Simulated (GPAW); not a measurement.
## bithiophene-5,5'-dithiol between two Al chains: a series of junctions

Aim: how the conductance and the thermopower change along a series of junctions, bithiophene-5,5'-dithiol between two Al chains.

Program: GPAW 26.7.0. Level of theory: GPAW LCAO, PAW setups; Landauer transmission from Green's functions with principal layers (ASE), zero bias. Results are calculated unless marked as measured.

### Step 1. The starting structure

The cell holds 28 atoms: 12 Al, 4 S, 8 C and 4 H. Its edges and angles: a = 11.557 Å, b = 9.000 Å, c = 40.579 Å, α = 90.0°, β = 90.0°, γ = 90.0°. Regions: left lead, 6 atoms (6 Al); channel, 16 atoms (4 S, 8 C and 4 H); right lead, 6 atoms (6 Al). Vacuum lies along a and b. The structure is stacked along c, and the current runs across the ab planes.

### Step 2. Junction, box 11.6 × 9 Å, bond direction share 0

Each member tilts the metal-anchor bond further from the wire's axis (share 0) towards the direction that the anchor's hydrogen or lone pair had (share 1); basis and functional stay.

run.py

```python
import json
import numpy as np
from ase import Atoms
from ase.transport.calculators import TransportCalculator
from gpaw import GPAW, FermiDirac
from gpaw.lcao.tools import get_lcao_hamiltonian
from scipy.linalg import eigh

# The junction with lead layers at both ends, along the third cell vector
device = Atoms(
    ['Al', 'Al', 'Al', 'Al', 'Al', 'Al', 'S', 'C', 'H', 'C', 'S', 'C', 'C', 'H', 'H', 'C', 'C', 'S', 'C', 'H', 'C', 'S', 'Al', 'Al', 'Al', 'Al', 'Al', 'Al'],
    positions=[
        [5.77874, 4.50000, 1.20000],
        [5.77874, 4.50000, 3.60000],
        [5.77874, 4.50000, 6.00000],
        [5.77874, 4.50000, 8.40000],
        [5.77874, 4.50000, 10.80000],
        [5.77874, 4.50000, 13.20000],
        [5.77874, 4.50000, 15.40000],
        [6.13181, 4.49999, 17.11751],
        [8.30748, 4.49998, 17.13469],
        [7.38004, 4.49999, 17.69392],
        [4.89492, 4.50000, 18.28884],
        [7.31001, 4.49999, 19.12035],
        [6.01019, 4.49999, 19.60032],
        [8.18790, 4.49998, 19.75531],
        [3.38472, 4.49998, 20.82502],
        [5.56311, 4.49999, 20.98053],
        [4.26278, 4.49998, 21.45997],
        [6.67848, 4.50000, 22.29309],
        [4.19248, 4.49999, 22.88586],
        [3.26807, 4.49998, 23.45093],
        [5.44019, 4.49999, 23.46101],
        [5.77874, 4.50000, 25.17928],
        [5.77874, 4.50000, 27.37928],
        [5.77874, 4.50000, 29.77928],
        [5.77874, 4.50000, 32.17928],
        [5.77874, 4.50000, 34.57928],
        [5.77874, 4.50000, 36.97928],
        [5.77874, 4.50000, 39.37928]],
    cell=[[11.55748, 0.0, 0.0], [0.0, 9.0, 0.0], [0.0, 0.0, 40.57928]],
    pbc=True)

# One principal layer of the lead: the first 4 atoms of the device
lead = Atoms(
    ['Al', 'Al', 'Al', 'Al'],
    positions=[
        [5.77874, 4.50000, 1.20000],
        [5.77874, 4.50000, 3.60000],
        [5.77874, 4.50000, 6.00000],
        [5.77874, 4.50000, 8.40000]],
    cell=[[11.55748, 0.0, 0.0], [0.0, 9.0, 0.0], [0.0, 0.0, 9.6]],
    pbc=True)

settings = dict(mode='lcao', basis='dzp', xc='PBE', h=0.2,
                occupations=FermiDirac(0.1), maxiter=250,
                mixer=dict(beta=0.1, nmaxold=8, weight=100.0),
                convergence=dict(density=0.0001))
energies = np.arange(-3, 3 + 1e-9, 0.075)
eta = 0.0001
n1, n2 = 1, 1
# k and -k transmit alike, so half of the mesh across the current serves
mesh = [(i, j) for i in range(n1) for j in range(n2) if (i, j) <= (-i % n1, -j % n2)]
weights = np.array([1 if (i, j) == (-i % n1, -j % n2) else 2 for i, j in mesh]) / (n1 * n2)

# [... helper functions left out ...]
fermi_lead = ground_state(lead, (1, 1, 12), 'lead.txt')
fermi_device = ground_state(device, (1, 1, 2), 'device.txt')
# [... loop over the mesh left out, but for ...]
        # Shift the lead onto the potential of the device's first layer
        shift = ((H[:, 0, 0] - H0[:, 0, 0]) / S0[0, 0]).real.mean()
# [...]
kT = 8.617333e-5 * 300
bias = [0.1, 0.2, 0.5, 1.0, 1.5, 2.0]
# [... integrals and printing left out ...]
```

Started as:

```
OMP_NUM_THREADS=1 OPENBLAS_NUM_THREADS=1 python run.py
```

Log:

```text
basis functions: device 332, principal layer 52
Fermi level: lead -3.3599 eV, device -3.1037 eV; lead shifted by -0.0063 eV
largest coupling past the next layer 1.42e-15 eV, largest misfit of the first layer 0.057 eV
  E-E_F (eV)   T (one spin)  channels
    -3.000    1.2769e-05    1.0000
    -2.925    2.2344e-07    1.0000
    -2.850    1.5116e-05    1.0000
    -2.775    8.1379e-05    1.0000
    -2.700    2.4072e-03    1.0000
    -2.625    1.3246e-01    1.0000
    -2.550    7.0332e-03    1.0000
    -2.475    2.4868e-03    1.0000
    -2.400    1.4043e-03    1.0000
    -2.325    9.6120e-04    1.0000
    -2.250    7.2552e-04    1.0000
    -2.175    5.7887e-04    1.0000
    -2.100    4.7740e-04    1.0000
    -2.025    4.0153e-04    1.0000
    -1.950    3.4129e-04    1.0000
    -1.875    2.9105e-04    1.0000
[...]
2.475    2.4369e-01    3.0000
     2.550    2.5937e-01    3.0000
     2.625    2.8602e-01    3.0000
     2.700    3.2706e-01    3.0000
     2.775    3.8808e-01    3.0000
     2.850    4.7713e-01    3.0000
     2.925    6.0332e-01    3.0000
     3.000    7.6800e-01    3.0000
conductance at 300 K: 0.06869 G0 a cell; thermopower 1.311 uV/K
current from the zero-bias T(E) at 0.1 V: 0.53068 uA
current from the zero-bias T(E) at 0.2 V: 1.062 uA
current from the zero-bias T(E) at 0.5 V: 3.9126 uA
current from the zero-bias T(E) at 1.0 V: 6.6633 uA
current from the zero-bias T(E) at 1.5 V: 7.351 uA
current from the zero-bias T(E) at 2.0 V: 8.2816 uA
```

The job ended after 2.5 min (1 thread of Intel Xeon Platinum 8375C at 2.90GHz (Ice Lake), shared host; peak memory 1.6 GiB).

This step gave:

```
conductance                                             : 0.06869 G₀
largest coupling past the next principal layer          : 1.42e-15 eV
largest misfit of the first principal layer             : 0.05732 eV
shift that aligns the lead                              : -0.006343 eV
basis functions of the junction                         : 332
basis functions of a principal layer                    : 52
transmission at the Fermi level (one spin)              : 0.07008
open channels of the lead at the Fermi level (one spin) : 2
```

One spin. Table of transmission, zone mean by energy, zero at the Fermi level:

energy (eV), transmission, zone mean and a bar:
```
  -3.0000      0.000 
  -2.7750      0.000 
  -2.6250      0.132 ####
  -2.4750      0.002 
  -2.2500      0.001 
  -2.0250      0.000 
  -1.7250      0.000 
  -1.5000      0.000 
  -1.2750      0.000 
  -0.9750      0.000 
  -0.7500      0.000 
  -0.5250      0.000 
  -0.2250      0.052 ##
   0.0000      0.070 ##
   0.2250      0.497 ###############
   0.5250      0.034 #
   0.7500      0.038 #
   0.9750      0.058 ##
   1.2750      0.150 #####
   1.5000      0.467 ##############
   1.7250      0.986 ##############################
   2.0250      0.370 ###########
   2.2500      0.250 ########
   2.4750      0.244 #######
   2.7750      0.388 ############
   3.0000      0.768 #######################
```

Crossings of the lead's bands, unfolded to its shortest repeat. Open channels, zone mean against energy, zero at the Fermi level:

energy (eV), open channels, zone mean and a bar:
```
    -3.00       1.00 ##########
    -2.77       1.00 ##########
    -2.55       1.00 ##########
    -2.40       1.00 ##########
    -2.17       1.00 ##########
    -1.95       1.00 ##########
    -1.73       1.00 ##########
    -1.57       1.00 ##########
    -1.35       1.00 ##########
    -1.12       0.00 
    -0.90       0.00 
    -0.75       0.00 
    -0.53       0.00 
    -0.30       2.00 ####################
    -0.07       2.00 ####################
     0.00       2.00 ####################
     0.07       2.00 ####################
     0.30       2.00 ####################
     0.53       2.00 ####################
     0.75       2.00 ####################
     0.90       2.00 ####################
     1.12       3.00 ##############################
     1.35       3.00 ##############################
     1.57       3.00 ##############################
     1.73       3.00 ##############################
     1.95       3.00 ##############################
     2.17       3.00 ##############################
     2.40       3.00 ##############################
     2.55       3.00 ##############################
     2.77       3.00 ##############################
     3.00       3.00 ##############################
```

Not self-consistent under bias; the bias window is split evenly. Current through one cell, from the zero-bias transmission against bias:

```csv
bias (V),"current through one cell, from the zero-bias transmission (μA)"
0.100,0.531
0.200,1.06
0.500,3.91
1.000,6.66
1.500,7.35
2.000,8.28
```

Transmission of the three most open eigenchannels against energy, zero at the Fermi level:

```csv
energy (eV),channel 1,channel 2,channel 3
-3.00,1.3e-5,0,0
-2.77,8.1e-5,0,0
-2.55,0.00703,0,0
-2.40,0.00140,0,0
-2.17,5.8e-4,0,0
-1.95,3.4e-4,0,0
-1.73,2.1e-4,0,0
-1.57,1.4e-4,0,0
-1.35,2.5e-5,0,0
-1.12,0,0,0
-0.90,0,0,0
-0.75,0,0,0
-0.53,0,0,0
-0.30,0.0421,1.4e-6,1.6e-12
-0.07,0.0703,1.7e-5,2.4e-12
0.00,0.0701,1.2e-5,1.1e-11
0.07,0.0635,1.4e-5,4.6e-11
0.30,0.204,0.0404,0
0.53,0.0331,9.2e-4,0
0.75,0.0380,2.2e-4,1.0e-12
0.90,0.0483,1.0e-4,5.9e-11
1.12,0.0849,0.00272,5.9e-6
1.35,0.205,0.00442,7.1e-6
1.57,0.700,0.00610,8.1e-6
1.73,0.979,0.00739,8.6e-6
1.95,0.455,0.00983,9.0e-6
2.17,0.259,0.0131,8.6e-6
2.40,0.219,0.0178,6.8e-6
2.55,0.237,0.0220,4.6e-6
2.77,0.358,0.0305,7.0e-7
3.00,0.726,0.0419,3.7e-6
```

Couplings past the next layer reach 1.4e-15 eV, small enough to drop; the matrix elements of the cell's first layer differ from the bulk lead's by up to 0.057 eV. That layer keeps its own values in the calculation, and only beyond it is the lead taken as perfect. The Fermi levels of lead and junction count from different zeros of potential, one for each periodic cell; with both set to zero, the small remaining shift is what aligns them. By hand: G = 0.06869 × 77.48 μS = 5.32 μS, a resistance of 188 kΩ; at 0.1 V a linear junction would pass 0.532 μA, and the integral over the bias window gives 0.531 μA.

### Step 3. Member of the series, box 12.9 × 9 Å: share of the anchor's own bond direction = 0.25

The cell differs from the one that the last finished run ended in (a 11.557 → 12.876 Å, c 40.579 → 40.381 Å).

run.py

```python
import json
import numpy as np
from ase import Atoms
from ase.transport.calculators import TransportCalculator
from gpaw import GPAW, FermiDirac
from gpaw.lcao.tools import get_lcao_hamiltonian
from scipy.linalg import eigh

# The junction with lead layers at both ends, along the third cell vector
device = Atoms(
    ['Al', 'Al', 'Al', 'Al', 'Al', 'Al', 'S', 'C', 'H', 'C', 'S', 'C', 'C', 'H', 'H', 'C', 'C', 'S', 'C', 'H', 'C', 'S', 'Al', 'Al', 'Al', 'Al', 'Al', 'Al'],
    positions=[
        [6.43791, 4.50000, 1.20000],
        [6.43791, 4.50000, 3.60000],
        [6.43791, 4.50000, 6.00000],
        [6.43791, 4.50000, 8.40000],
        [6.43791, 4.50000, 10.80000],
        [6.43791, 4.50000, 13.20000],
        [7.04969, 4.50000, 15.31323],
        [6.71061, 4.50001, 17.03355],
        [4.53515, 4.50002, 17.06844],
        [5.46711, 4.50002, 17.62011],
        [7.95700, 4.50000, 18.19477],
        [5.54875, 4.50002, 19.04591],
        [6.85244, 4.50001, 19.51529],
        [4.67606, 4.50002, 19.68800],
        [9.48779, 4.50002, 20.71858],
        [7.31074, 4.50001, 20.89181],
        [8.61493, 4.50002, 21.36065],
        [6.20609, 4.50001, 22.21341],
        [8.69683, 4.50002, 22.78592],
        [9.62582, 4.50002, 23.34345],
        [7.45385, 4.50001, 23.37121],
        [7.12929, 4.50000, 25.09218],
        [6.43791, 4.50000, 27.18072],
        [6.43791, 4.50000, 29.58072],
        [6.43791, 4.50000, 31.98072],
        [6.43791, 4.50000, 34.38072],
        [6.43791, 4.50000, 36.78072],
        [6.43791, 4.50000, 39.18072]],
    cell=[[12.87582, 0.0, 0.0], [0.0, 9.0, 0.0], [0.0, 0.0, 40.38072]],
    pbc=True)

# One principal layer of the lead: the first 4 atoms of the device
lead = Atoms(
    ['Al', 'Al', 'Al', 'Al'],
    positions=[
        [6.43791, 4.50000, 1.20000],
        [6.43791, 4.50000, 3.60000],
        [6.43791, 4.50000, 6.00000],
        [6.43791, 4.50000, 8.40000]],
    cell=[[12.87582, 0.0, 0.0], [0.0, 9.0, 0.0], [0.0, 0.0, 9.6]],
    pbc=True)

settings = dict(mode='lcao', basis='dzp', xc='PBE', h=0.2,
                occupations=FermiDirac(0.1), maxiter=250,
                mixer=dict(beta=0.1, nmaxold=8, weight=100.0),
                convergence=dict(density=0.0001))
energies = np.arange(-3, 3 + 1e-9, 0.075)
eta = 0.0001
n1, n2 = 1, 1
# k and -k transmit alike, so half of the mesh across the current serves
mesh = [(i, j) for i in range(n1) for j in range(n2) if (i, j) <= (-i % n1, -j % n2)]
weights = np.array([1 if (i, j) == (-i % n1, -j % n2) else 2 for i, j in mesh]) / (n1 * n2)

# [... helper functions left out ...]
fermi_lead = ground_state(lead, (1, 1, 12), 'lead.txt')
fermi_device = ground_state(device, (1, 1, 2), 'device.txt')
# [... loop over the mesh left out, but for ...]
        # Shift the lead onto the potential of the device's first layer
        shift = ((H[:, 0, 0] - H0[:, 0, 0]) / S0[0, 0]).real.mean()
# [...]
kT = 8.617333e-5 * 300
bias = [0.1, 0.2, 0.5, 1.0, 1.5, 2.0]
# [... integrals and printing left out ...]
```

Log:

```text
basis functions: device 332, principal layer 52
Fermi level: lead -3.4436 eV, device -3.1727 eV; lead shifted by -0.0074 eV
largest coupling past the next layer 1.20e-15 eV, largest misfit of the first layer 0.063 eV
  E-E_F (eV)   T (one spin)  channels
    -3.000    7.5576e-03    1.0000
    -2.925    7.9562e-03    1.0000
    -2.850    8.0839e-03    1.0000
    -2.775    1.5082e-02    1.0000
    -2.700    1.4287e-01    1.0000
    -2.625    1.8596e-03    1.0000
    -2.550    1.0319e-04    1.0000
    -2.475    4.8022e-08    1.0000
    -2.400    2.3255e-05    1.0000
    -2.325    5.1510e-05    1.0000
    -2.250    7.1391e-05    1.0000
    -2.175    8.3280e-05    1.0000
    -2.100    8.9119e-05    1.0000
    -2.025    9.0556e-05    1.0000
    -1.950    8.8766e-05    1.0000
    -1.875    8.4546e-05    1.0000
[...]
2.475    2.4476e-01    3.0000
     2.550    2.6613e-01    3.0000
     2.625    2.9997e-01    3.0000
     2.700    3.5119e-01    3.0000
     2.775    4.2754e-01    3.0000
     2.850    5.3948e-01    3.0000
     2.925    6.9498e-01    3.0000
     3.000    8.7844e-01    3.0000
conductance at 300 K: 0.065576 G0 a cell; thermopower 2.157 uV/K
current from the zero-bias T(E) at 0.1 V: 0.5049 uA
current from the zero-bias T(E) at 0.2 V: 0.99214 uA
current from the zero-bias T(E) at 0.5 V: 2.2658 uA
current from the zero-bias T(E) at 1.0 V: 3.4305 uA
current from the zero-bias T(E) at 1.5 V: 4.1638 uA
current from the zero-bias T(E) at 2.0 V: 5.2186 uA
```

Run time: 2.5 min. Hardware: 1 thread; peak memory 1.7 GiB.

This step gave:

```
conductance                                    : 0.06558 G₀
thermopower                                    : 2.157 μV/K
largest coupling past the next principal layer : 1.20e-15 eV
largest misfit of the first principal layer    : 0.06328 eV
shift that aligns the lead                     : -0.007407 eV
transmission at the Fermi level (one spin)     : 0.06722
```

One spin. Table of transmission, zone mean by energy, zero at the Fermi level:

```csv
energy (eV),"transmission, zone mean"
-3.00,0.00756
-2.85,0.00808
-2.70,0.143
-2.55,1.0e-4
-2.33,5.2e-5
-2.17,8.3e-5
-2.02,9.1e-5
-1.88,8.5e-5
-1.73,7.1e-5
-1.57,5.1e-5
-1.35,1.0e-5
-1.20,0
-1.05,0
-0.90,0
-0.75,0
-0.60,0
-0.38,0.0267
-0.23,0.0479
-0.07,0.0660
0.00,0.0672
0.07,0.0624
0.23,0.0564
0.38,0.0406
0.60,0.0362
0.75,0.0419
0.90,0.0546
1.05,0.0834
1.20,0.139
1.35,0.273
1.57,0.891
1.65,1.01
1.73,0.866
1.88,0.489
2.02,0.315
2.17,0.248
2.33,0.230
2.55,0.266
2.70,0.351
2.85,0.539
3.00,0.878
```

Crossings of the lead's bands, unfolded to its shortest repeat. Table of open channels, zone mean by energy, zero at the Fermi level:

```csv
energy (eV),"open channels, zone mean"
-3.00,1
-2.77,1
-2.55,1
-2.40,1
-2.17,1
-1.95,1
-1.73,1
-1.57,1
-1.35,1
-1.12,0
-0.90,0
-0.75,0
-0.53,0
-0.30,2
-0.07,2
0.00,2
0.07,2
0.30,2
0.53,2
0.75,2
0.90,2
1.12,3
1.35,3
1.57,3
1.73,3
1.95,3
2.17,3
2.40,3
2.55,3
2.77,3
3.00,3
```

Not self-consistent under bias; the bias window is split evenly. The current through one cell, from the zero-bias transmission by bias:

```csv
bias (V),"current through one cell, from the zero-bias transmission (μA)"
0.100,0.505
0.200,0.992
0.500,2.27
1.000,3.43
1.500,4.16
2.000,5.22
```

Transmission of the three most open eigenchannels against energy, zero at the Fermi level:

```csv
energy (eV),channel 1,channel 2,channel 3
-3.0000,0.00756,0,0
-2.7750,0.0151,0,0
-2.4750,4.8e-8,0,0
-2.2500,7.1e-5,0,0
-2.0250,9.1e-5,0,0
-1.7250,7.1e-5,0,0
-1.5000,3.9e-5,0,0
-1.2750,5.2e-12,0,0
-0.9750,0,0,0
-0.7500,0,0,0
-0.5250,0,0,0
-0.2250,0.0478,8.8e-5,0
0.0000,0.0671,1.2e-4,0
0.2250,0.0475,0.00897,1.5e-11
0.5250,0.0354,4.7e-5,3.5e-11
0.7500,0.0418,1.8e-4,3.3e-12
0.9750,0.0647,0.00261,3.6e-6
1.2750,0.183,0.00660,7.2e-6
1.5000,0.619,0.00906,8.6e-6
1.7250,0.854,0.0119,9.8e-6
2.0250,0.298,0.0168,1.1e-5
2.2500,0.213,0.0214,1.2e-5
2.4750,0.218,0.0267,1.3e-5
2.7750,0.393,0.0341,1.3e-5
3.0000,0.841,0.0374,1.5e-5
```

The conductance, 0.0656 G₀, lies 4.5 % below that of the member before.

[end of part 1 of 3]

[Logs are printed without paths, hosts, clocks, repeated set-up lines and the standing remarks that a program may print on its own settings, such as how far it seeks lower states.]

[Hosts, paths, dates, database ids (printed as entryN), source tags and the programs' standing remarks are cut or masked in the printed files.]
